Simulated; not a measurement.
# The 3-layer silicene (AB) between two gates

How do the bands of the 3-layer silicene (AB) follow a displacement field between two gates?

Calculated with an electronic-structure code; plane-wave DFT, PBE-D3(BJ), built-in PAW, in the first sound run; inputs show where later runs differ.

This is a report of a sequence of runs, with most program output left out.

### 1. Starting point

The cell holds 6 atoms: 6 Si. Its edges and angles: a = 3.870 Å, b = 3.870 Å, c = 45.650 Å, α = 90.0°, β = 90.0°, γ = 120.0°. Regions: layer 1: silicene, 2 atoms (2 Si); layer 2: silicene, 2 atoms (2 Si); layer 3: silicene, 2 atoms (2 Si). Vacuum lies along c.

As a file:

```cif
data_structure
_symmetry_space_group_name_H-M 'P 1'
_symmetry_Int_Tables_number 1
_cell_length_a 3.8700
_cell_length_b 3.8700
_cell_length_c 45.6500
_cell_angle_alpha 90.000
_cell_angle_beta 90.000
_cell_angle_gamma 120.000
_cell_volume 592.10
loop_
_atom_site_label
_atom_site_type_symbol
_atom_site_fract_x
_atom_site_fract_y
_atom_site_fract_z
_atom_site_occupancy
Si1 Si 0.66667 0.33333 0.41950 1
Si2 Si 0.33333 0.66667 0.42935 1
Si3 Si 0.00000 0.00000 0.49507 1
Si4 Si 0.66667 0.33333 0.50493 1
Si5 Si 0.66667 0.33333 0.57065 1
Si6 Si 0.33333 0.66667 0.58050 1
```

### 2. Relaxing the slab

The starting cell is a guess, so the in-plane lattice and the atoms are relaxed first, with the slab cut off from its images along the normal.

Input file input.yaml:

```yaml
crystal:
  lattice:
    - [3.87, 0.0, 0.0]
    - [-1.935, 3.3515183126, 0.0]
    - [0.0, 0.0, 45.6499999999]
  atoms:
    - { symbol: Si, position: [0.6666666667, 0.3333333333, 0.4194961665] }
    - { symbol: Si, position: [0.3333333333, 0.6666666667, 0.4293537788] }
    - { symbol: Si, position: [0.0, 0.0, 0.4950711939] }
    - { symbol: Si, position: [0.6666666667, 0.3333333333, 0.5049288061] }
    - { symbol: Si, position: [0.6666666667, 0.3333333333, 0.5706462212] }
    - { symbol: Si, position: [0.3333333333, 0.6666666667, 0.5805038335] }
  periodic: [true, true, false]
kpoints:
  mp_grid: { grid: [12, 12, 1] }
hamiltonian:
  xc: pbe
  dispersion: d3bj
scf:
  occupations: { method: fermi_dirac, width: 0.05 }
  convergence: { dr2_threshold: 1.0e-09 }
relax:
  f_tol: 0.004
  max_steps: 90
  cell: {}
output:
  write_potential: true
  write_density: true
  volumetric_format: npy
```

Started as:

```
> dft run input.yaml --threads 4 --pin off --max-ram 6144MiB --backend cpu --events-out ev --progress --plain --runs-dir out
```

Elapsed: 56 s, on 4 threads of Arm Neoverse V1, shared host; peak memory 0.82 GiB; 3.5 min of CPU time.

Step by step:

```
step  energy less that of the first step (eV)  largest force component (eV/Å)  volume (Å³)
   1                                   0.0000                          0.6747       592.10
   2                                  -0.1318                          0.6207       583.48
   3                                  -0.2685                          0.8312       575.61
   4                                  -0.2713                          0.6522       575.31
   5                                  -0.3310                          0.1342       580.88
   6                                  -0.3326                          0.1063       573.40
   7                                  -0.3367                          0.0045       577.20
   8                                  -0.3367                          0.0005       577.43
  9*                                  -0.3364                          0.0004       577.43
```

Relaxation steps marked * repeat the geometry before them on a plane-wave basis chosen anew for their cell, so energy and pressure can jump there.

Forces are held to the 6 operations that the run works with; a distortion that breaks them can't arise in this run.

```
cell as run  before  after  change
      a (Å)   3.870  3.822  -1.2 %
      b (Å)   3.870  3.822  -1.2 %
```

The atoms that moved most (Å, along periodic axes as changes of fractional coordinates times the final cell, across vacuum about the mean position):

| atom | dx | dy | dz | length |
| --- | --- | --- | --- | --- |
| Si5 | 0.000 | 0.000 | -0.422 | 0.422 |
| Si2 | 0.000 | 0.000 | 0.398 | 0.398 |
| Si1 | 0.000 | 0.000 | 0.203 | 0.203 |
| Si6 | 0.000 | 0.000 | -0.181 | 0.181 |
| Si4 | 0.000 | 0.000 | 0.165 | 0.165 |
| Si3 | 0.000 | 0.000 | -0.163 | 0.163 |

Final coordinates:

```cif
data_structure
_symmetry_space_group_name_H-M 'P 1'
_symmetry_Int_Tables_number 1
_cell_length_a 3.8218
_cell_length_b 3.8218
_cell_length_c 45.6500
_cell_angle_alpha 90.000
_cell_angle_beta 90.000
_cell_angle_gamma 120.000
_cell_volume 577.43
loop_
_atom_site_label
_atom_site_type_symbol
_atom_site_fract_x
_atom_site_fract_y
_atom_site_fract_z
_atom_site_occupancy
Si1 Si 0.66667 0.33333 0.42393 1
Si2 Si 0.33333 0.66667 0.43806 1
Si3 Si 0.00000 0.00000 0.49151 1
Si4 Si 0.66667 0.33333 0.50855 1
Si5 Si 0.66667 0.33333 0.56140 1
Si6 Si 0.33333 0.66667 0.57655 1
```

This step gave:

```yaml
energy_at_zero_smearing: -3813.5905 eV
```

The lattice constant a goes from 3.870 to 3.822 Å.

### 3. Gated layer, displacement field 0

The slab is cut off from its images along the normal. Two sheets of opposite charge stand for the gates, so the stack stays neutral in a displacement field; barriers ahead of the sheets keep electrons from leaking to them. The uncharged case sets the zero.

The cell differs from the one that the last finished run ended in (c 45.650 → 44.267 Å).

Input file input.yaml:

```yaml
crystal:
  lattice:
    - [3.8217601887, 0.0, 0.0]
    - [-1.9108800943, 3.3097414106, 0.0]
    - [0.0, 0.0, 44.2669094951]
  atoms:
    - { symbol: Si, position: [0.6666666667, 0.3333333333, 0.4213079298] }
    - { symbol: Si, position: [0.3333333333, 0.6666666667, 0.4358777732] }
    - { symbol: Si, position: [0.0, 0.0, 0.4909910359] }
    - { symbol: Si, position: [0.6666666667, 0.3333333333, 0.5085670216] }
    - { symbol: Si, position: [0.6666666667, 0.3333333333, 0.5630673292] }
    - { symbol: Si, position: [0.3333333333, 0.6666666667, 0.5786920702] }
  periodic: [true, true, false]
  symmetry: { detect: true }
kpoints:
  mp_grid: { grid: [42, 42, 1] }
  band_path:
    path: [[0, 0, 0], [0.5, 0, 0], [0.33333333, 0.33333333, 0], [0, 0, 0]]
    npoints: 16
hamiltonian:
  xc: pbe
  dispersion: d3bj
scf:
  occupations: { method: fermi_dirac, width: 0.05 }
  convergence: { dr2_threshold: 1.0e-10 }
output:
  forces: true
  eigenvalues: true
  dos: { projected: true, e_range: [-3, 3], de: 0.01 }
  write_potential: true
  write_density: true
  volumetric_format: npy
  elf: true
external_charges:
  - { charge: 0, barrier: 10, axis: 3, height: 28.117, sigma: 0.25 }
  - { charge: 0, barrier: 10, axis: 3, height: 16.15, sigma: 0.25 }
```

Run time: 82 s. Hardware: 4 threads; peak memory 1.9 GiB; 5.3 min of CPU time.

Numbers from this step:

| Property | Result |
| --- | --- |
| energy at zero smearing | -3813.4372 eV |
| potential beyond the upper barrier and gate, less the barrier, from the Fermi level | 4.301 eV |

Running mean over a fixed 2.5 Å (it still follows the layers) of the planar mean; beyond a gate it holds the 10 eV model barrier. The electron's electrostatic potential energy less the Fermi level by z:

z (Å), electron's electrostatic potential energy less the Fermi level (eV) and a bar from the least value:
```
        4       14.2 ##############################
        6       14.2 ##############################
        8       14.2 ##############################
       10       14.2 ##############################
       12       14.2 ##############################
       14       14.2 ##############################
       16        9.7 #######################
       18       -3.5 ####
       20       -4.3 ###
       22       -6.5 
       24       -3.5 ####
       26       -4.7 ###
       28        8.6 ######################
       30       14.3 ##############################
       32       14.3 ##############################
       34       14.3 ##############################
       36       14.3 ##############################
       38       14.3 ##############################
       40       14.3 ##############################
```

The density of states has structure finer than the step of the table below, so its rows give means over 0.1 eV, whole bins alone (the curve runs from -3 to 1.99 eV). Peaks (eV: height): -2.68: 4.49, -2.52: 9.86, -1.54: 4.87, -0.52: 3.65, -0.49: 4.13, 0.44: 4.50, 1.06: 3.92.

The density of states by energy, zero at the Fermi level; means over each step:

| energy (eV) | density of states (states/eV a cell) |
| --- | --- |
| -2.9 | 3.39 |
| -2.8 | 3.92 |
| -2.7 | 4.19 |
| -2.6 | 3.55 |
| -2.5 | 5.78 |
| -2.4 | 3.39 |
| -2.3 | 3.34 |
| -2.2 | 3.28 |
| -2.1 | 2.62 |
| -2.0 | 2.81 |
| -1.9 | 3.15 |
| -1.8 | 3.09 |
| -1.7 | 3.22 |
| -1.6 | 3.85 |
| -1.5 | 3.98 |
| -1.4 | 3.30 |
| -1.3 | 2.87 |
| -1.2 | 2.95 |
| -1.1 | 3.02 |
| -1.0 | 2.71 |
| -0.9 | 2.38 |
| -0.8 | 1.96 |
| -0.7 | 1.63 |
| -0.6 | 1.60 |
| -0.5 | 2.84 |
| -0.4 | 3.21 |
| -0.3 | 2.41 |
| -0.2 | 2.62 |
| -0.1 | 2.53 |
| 0.0 | 2.41 |
| 0.1 | 2.05 |
| 0.2 | 2.40 |
| 0.3 | 3.25 |
| 0.4 | 3.81 |
| 0.5 | 1.91 |
| 0.6 | 1.22 |
| 0.7 | 1.83 |
| 0.8 | 2.04 |
| 0.9 | 2.13 |
| 1.0 | 2.61 |
| 1.1 | 2.51 |
| 1.2 | 1.67 |
| 1.3 | 1.52 |
| 1.4 | 2.09 |
| 1.5 | 2.38 |
| 1.6 | 1.47 |
| 1.7 | 1.46 |
| 1.8 | 1.43 |
| 1.9 | 1.42 |

Projected DOS per atom over height of the atomic layer and energy from the Fermi level. Layers: Si Si Si Si Si Si from below.

Values in states/eV, 22 rows by 6 columns, each cell a mean:
```
0.29 0.26 0.10 0.16 0.21 0.21
0.33 0.27 0.10 0.15 0.22 0.23
0.47 0.31 0.33 0.20 0.26 0.41
0.55 0.36 0.30 0.19 0.07 0.18
0.83 0.46 0.47 0.28 0.08 0.23
0.56 0.29 0.36 0.21 0.07 0.25
0.46 0.21 0.57 0.20 0.09 0.51
0.52 0.27 0.69 0.23 0.11 1.20
0.29 0.16 0.44 0.20 0.09 1.05
0.42 0.15 0.51 0.34 0.10 0.93
0.54 0.20 0.67 0.40 0.17 0.91
0.35 0.19 0.39 0.23 0.12 0.42
0.41 0.40 0.42 0.26 0.18 0.42
0.54 0.67 0.51 0.38 0.34 0.43
0.47 0.62 0.58 0.41 0.41 0.40
0.63 0.70 0.79 0.56 0.56 0.54
0.60 0.57 0.49 0.47 0.52 0.46
0.56 0.56 0.36 0.37 0.52 0.47
0.57 0.59 0.36 0.36 0.63 0.58
0.74 0.81 0.50 0.56 0.82 0.76
0.54 0.56 0.61 0.84 0.79 0.55
0.46 0.47 0.52 0.76 0.71 0.49
```
Columns: height of the atomic layer (Å) from 18.6 to 25.6 (not evenly spaced); rows upwards: energy from the Fermi level (eV) from -2.98 to 1.97.

The electronic bands at the labelled points (eV, zero at the Fermi level):

| point | band 9 | band 10 | band 11 | band 12 | band 13 | band 14 | band 15 | band 16 |
| --- | --- | --- | --- | --- | --- | --- | --- | --- |
| Γ | -0.84 | -0.74 | -0.37 | -0.37 | 1.43 | 2.18 | 2.50 | 2.74 |
| halfway | -2.06 | -1.71 | -1.07 | -0.19 | 0.53 | 1.45 | 2.15 | 2.52 |
| M | -2.29 | -1.61 | -1.60 | -1.16 | -0.06 | 0.67 | 1.35 | 2.04 |
| halfway | -2.97 | -2.75 | -1.24 | -0.72 | 0.18 | 0.94 | 2.86 | 3.05 |
| K | -4.09 | -2.52 | -0.69 | -0.46 | -0.12 | 0.23 | 3.46 | 3.54 |
| halfway | -2.55 | -2.29 | -1.94 | 0.02 | 0.77 | 1.86 | 3.23 | 3.50 |
| Γ | -0.84 | -0.74 | -0.37 | -0.37 | 1.43 | 2.18 | 2.50 | 2.74 |

Force by atom:

```
atom  x (eV/Å)  y (eV/Å)  z (eV/Å)   size
 Si1     0.000     0.000     0.172  0.172
 Si2     0.000     0.000     0.039  0.039
 Si3     0.000     0.000    -0.004  0.004
 Si4     0.000     0.000     0.008  0.008
 Si5     0.000     0.000    -0.032  0.032
 Si6     0.000     0.000    -0.190  0.190
```

ELF in the ca plane at fractional y = 0.333, with atoms of Si within 0.2 Å of it. It is the smooth field of the valence electrons, not physical close to the nuclei.

Ten even steps from '0' (0.00) to '9' (0.89), each cell a mean:
```
00000135788998631247998755578998642100000000
00000257997677531136875688865677521000000000
00000368985424420025434599953345410000000000
00001368985424420024334599953335310000000000
00000258997566531136764688865677421000000000
00000136788998631147998765678998632100000000
00000012467888642357887532357887653210000000
00000001134566643456664210135666665310000000
00000000124566643456664210124666665310000000
00000012457787642357887522257887654210000000
```
Columns run along c (16.0 Å, from fractional 0.33 to 0.69 of the cell), rows up along a (3.8 Å). Atoms in or near the plane, at fractional coordinates: Si at (0.42, 0.67), Si at (0.51, 0.67), Si at (0.56, 0.67).

Electrostatic potential energy in the ca plane at fractional y = 0.333, with atoms of Si within 0.2 Å of it. With pseudopotentials it is smooth inside the atoms' cores, unlike the true potential.

Values in eV, 6 rows by 16 columns, each cell a mean:
```
 10   7  -1 -10 -18  -3  -2 -13 -15  -6 -20  -6   0   3  10  10
 10   7  -2 -30 -49  -6  -3 -36 -43 -17 -54 -15  -1   3  10  10
 10   7  -1 -25 -43  -5  -2 -31 -38 -14 -48 -12   0   3  10  10
 10   7   0  -5 -10  -3  -2  -8  -8  -4 -10  -5  -1   3  10  10
 10   7   0  -2  -6  -4  -4  -6  -2  -1  -5  -6  -1   3  10  10
 10   7   0  -2  -6  -4  -3  -6  -3  -1  -5  -5  -1   3  10  10
```
Columns run along c (16.0 Å, from fractional 0.33 to 0.69 of the cell; values clipped at the 3rd and 97th percentile), rows up along a (3.8 Å). Atoms in or near the plane, at fractional coordinates: Si at (0.42, 0.67), Si at (0.51, 0.67), Si at (0.56, 0.67).

Valence density in the ca plane at fractional y = 0.333, with atoms of Si within 0.2 Å of it. It is the smooth field of the valence electrons, not physical close to the nuclei.

Ten even steps from '0' (0.00 e/Å³) to '9' (0.46 e/Å³), each cell a mean:
```
00000000136886421135787533357875210000000000
00000001367887421125887776777885210000000000
00000001465246421125642699973365210000000000
00000001465246421125632699962365210000000000
00000001367787421125886777776785210000000000
00000000246897421125797643458985210000000000
00000000124665422234665321235664310000000000
00000000012455432234543211123454310000000000
00000000012455432234543211123454310000000000
00000000123565422234664321234664310000000000
```
Columns run along c (16.0 Å, from fractional 0.33 to 0.69 of the cell), rows up along a (3.8 Å). Atoms in or near the plane, at fractional coordinates: Si at (0.42, 0.67), Si at (0.51, 0.67), Si at (0.56, 0.67).

There is no gap.

### 4. Gated layer, displacement field 1.81 V/nm

input.yaml, as its differences from that of step 3:

```diff
@@ -28,3 +28,2 @@
   eigenvalues: true
-  dos: { projected: true, e_range: [-3, 3], de: 0.01 }
   write_potential: true
@@ -32,5 +31,6 @@
   volumetric_format: npy
-  elf: true
 external_charges:
   - { charge: 0, barrier: 10, axis: 3, height: 28.117, sigma: 0.25 }
+  - { charge: -0.012649, axis: 3, height: 29.617, sigma: 0.33 }
   - { charge: 0, barrier: 10, axis: 3, height: 16.15, sigma: 0.25 }
+  - { charge: 0.012649, axis: 3, height: 14.65, sigma: 0.33 }
```

Run time: 86 s. Hardware: 4 threads; peak memory 1.8 GiB.

Numbers from this step:

- energy at zero smearing: -3813.4305 eV
- potential beyond the upper barrier and gate, less the barrier, from the Fermi level: 4.790 eV

The electronic bands at the labelled points (eV, zero at the Fermi level):

| point | band 9 | band 10 | band 11 | band 12 | band 13 | band 14 | band 15 | band 16 |
| --- | --- | --- | --- | --- | --- | --- | --- | --- |
| Γ | -0.84 | -0.74 | -0.37 | -0.37 | 1.42 | 2.17 | 2.50 | 2.74 |
| halfway | -2.06 | -1.72 | -1.07 | -0.19 | 0.53 | 1.44 | 2.14 | 2.51 |
| M | -2.30 | -1.61 | -1.60 | -1.18 | -0.07 | 0.67 | 1.34 | 2.04 |
| halfway | -2.98 | -2.76 | -1.24 | -0.73 | 0.18 | 0.93 | 2.85 | 3.05 |
| K | -4.09 | -2.52 | -0.70 | -0.46 | -0.14 | 0.23 | 3.46 | 3.54 |
| halfway | -2.55 | -2.30 | -1.94 | 0.02 | 0.76 | 1.85 | 3.23 | 3.49 |
| Γ | -0.84 | -0.74 | -0.37 | -0.37 | 1.42 | 2.17 | 2.50 | 2.74 |

Force by atom:

```csv
atom,x (eV/Å),y (eV/Å),z (eV/Å),size
Si1,0.000,0.000,0.174,0.174
Si2,0.000,0.000,0.045,0.045
Si3,0.000,0.000,-0.004,0.004
Si4,0.000,0.000,0.010,0.010
Si5,0.000,0.000,-0.018,0.018
Si6,0.000,0.000,-0.193,0.193
```

There is no gap.

Of the bands kept, 2 cross the Fermi level on this path.

### 5. Gated layer, displacement field -1.81 V/nm

input.yaml, as its differences from that of step 4:

```diff
@@ -33,4 +33,4 @@
   - { charge: 0, barrier: 10, axis: 3, height: 28.117, sigma: 0.25 }
-  - { charge: -0.012649, axis: 3, height: 29.617, sigma: 0.33 }
+  - { charge: 0.012649, axis: 3, height: 29.617, sigma: 0.33 }
   - { charge: 0, barrier: 10, axis: 3, height: 16.15, sigma: 0.25 }
-  - { charge: 0.012649, axis: 3, height: 14.65, sigma: 0.33 }
+  - { charge: -0.012649, axis: 3, height: 14.65, sigma: 0.33 }
```

It took 86 s on 4 threads; peak memory 1.8 GiB; 5.6 min of CPU time.

There is no gap.

### 6. Gated layer, displacement field 3.62 V/nm

input.yaml, as its differences from that of step 5:

```diff
@@ -33,4 +33,4 @@
   - { charge: 0, barrier: 10, axis: 3, height: 28.117, sigma: 0.25 }
-  - { charge: 0.012649, axis: 3, height: 29.617, sigma: 0.33 }
+  - { charge: -0.025298, axis: 3, height: 29.617, sigma: 0.33 }
   - { charge: 0, barrier: 10, axis: 3, height: 16.15, sigma: 0.25 }
-  - { charge: -0.012649, axis: 3, height: 14.65, sigma: 0.33 }
+  - { charge: 0.025298, axis: 3, height: 14.65, sigma: 0.33 }
```

The job ended after 84 s (4 threads; peak memory 1.8 GiB; 5.5 min of CPU time).

Electronic bands along the path, in eV, zero at the Fermi level:

| point | band 9 | band 10 | band 11 | band 12 | band 13 | band 14 | band 15 | band 16 |
| --- | --- | --- | --- | --- | --- | --- | --- | --- |
| Γ | -0.85 | -0.75 | -0.37 | -0.37 | 1.42 | 2.17 | 2.50 | 2.74 |
| halfway | -2.07 | -1.72 | -1.07 | -0.20 | 0.53 | 1.43 | 2.13 | 2.51 |
| M | -2.30 | -1.62 | -1.61 | -1.19 | -0.07 | 0.66 | 1.33 | 2.03 |
| halfway | -2.98 | -2.76 | -1.25 | -0.75 | 0.18 | 0.91 | 2.85 | 3.05 |
| K | -4.10 | -2.52 | -0.70 | -0.46 | -0.16 | 0.23 | 3.47 | 3.54 |
| halfway | -2.56 | -2.30 | -1.95 | 0.02 | 0.76 | 1.84 | 3.22 | 3.49 |
| Γ | -0.85 | -0.75 | -0.37 | -0.37 | 1.42 | 2.17 | 2.50 | 2.74 |

There is no gap.

Of the bands kept, 2 cross the Fermi level on this path.

### 7. Gated layer, displacement field -3.62 V/nm

input.yaml, as its differences from that of step 6:

```diff
@@ -28,2 +28,3 @@
   eigenvalues: true
+  dos: { projected: true, e_range: [-3, 3], de: 0.01 }
   write_potential: true
@@ -31,6 +32,7 @@
   volumetric_format: npy
+  elf: true
 external_charges:
   - { charge: 0, barrier: 10, axis: 3, height: 28.117, sigma: 0.25 }
-  - { charge: -0.025298, axis: 3, height: 29.617, sigma: 0.33 }
+  - { charge: 0.025298, axis: 3, height: 29.617, sigma: 0.33 }
   - { charge: 0, barrier: 10, axis: 3, height: 16.15, sigma: 0.25 }
-  - { charge: 0.025298, axis: 3, height: 14.65, sigma: 0.33 }
+  - { charge: -0.025298, axis: 3, height: 14.65, sigma: 0.33 }
```

It took 88 s on 4 threads; peak memory 1.8 GiB.

There is no gap.

[end of part 1 of 2]

[Logs are printed without paths, hosts, clocks, repeated set-up lines and the standing remarks that a program may print on its own settings, such as how far it seeks lower states.]

[Hosts, paths, dates, database ids (printed as entryN), source tags and the programs' standing remarks are cut or masked in the printed files.]

[Maps of the electrostatic potential energy from the program leave out the sawtooth potential of an applied field or a dipole correction, so their vacuum need not be flat; planar profiles and work functions include it.]
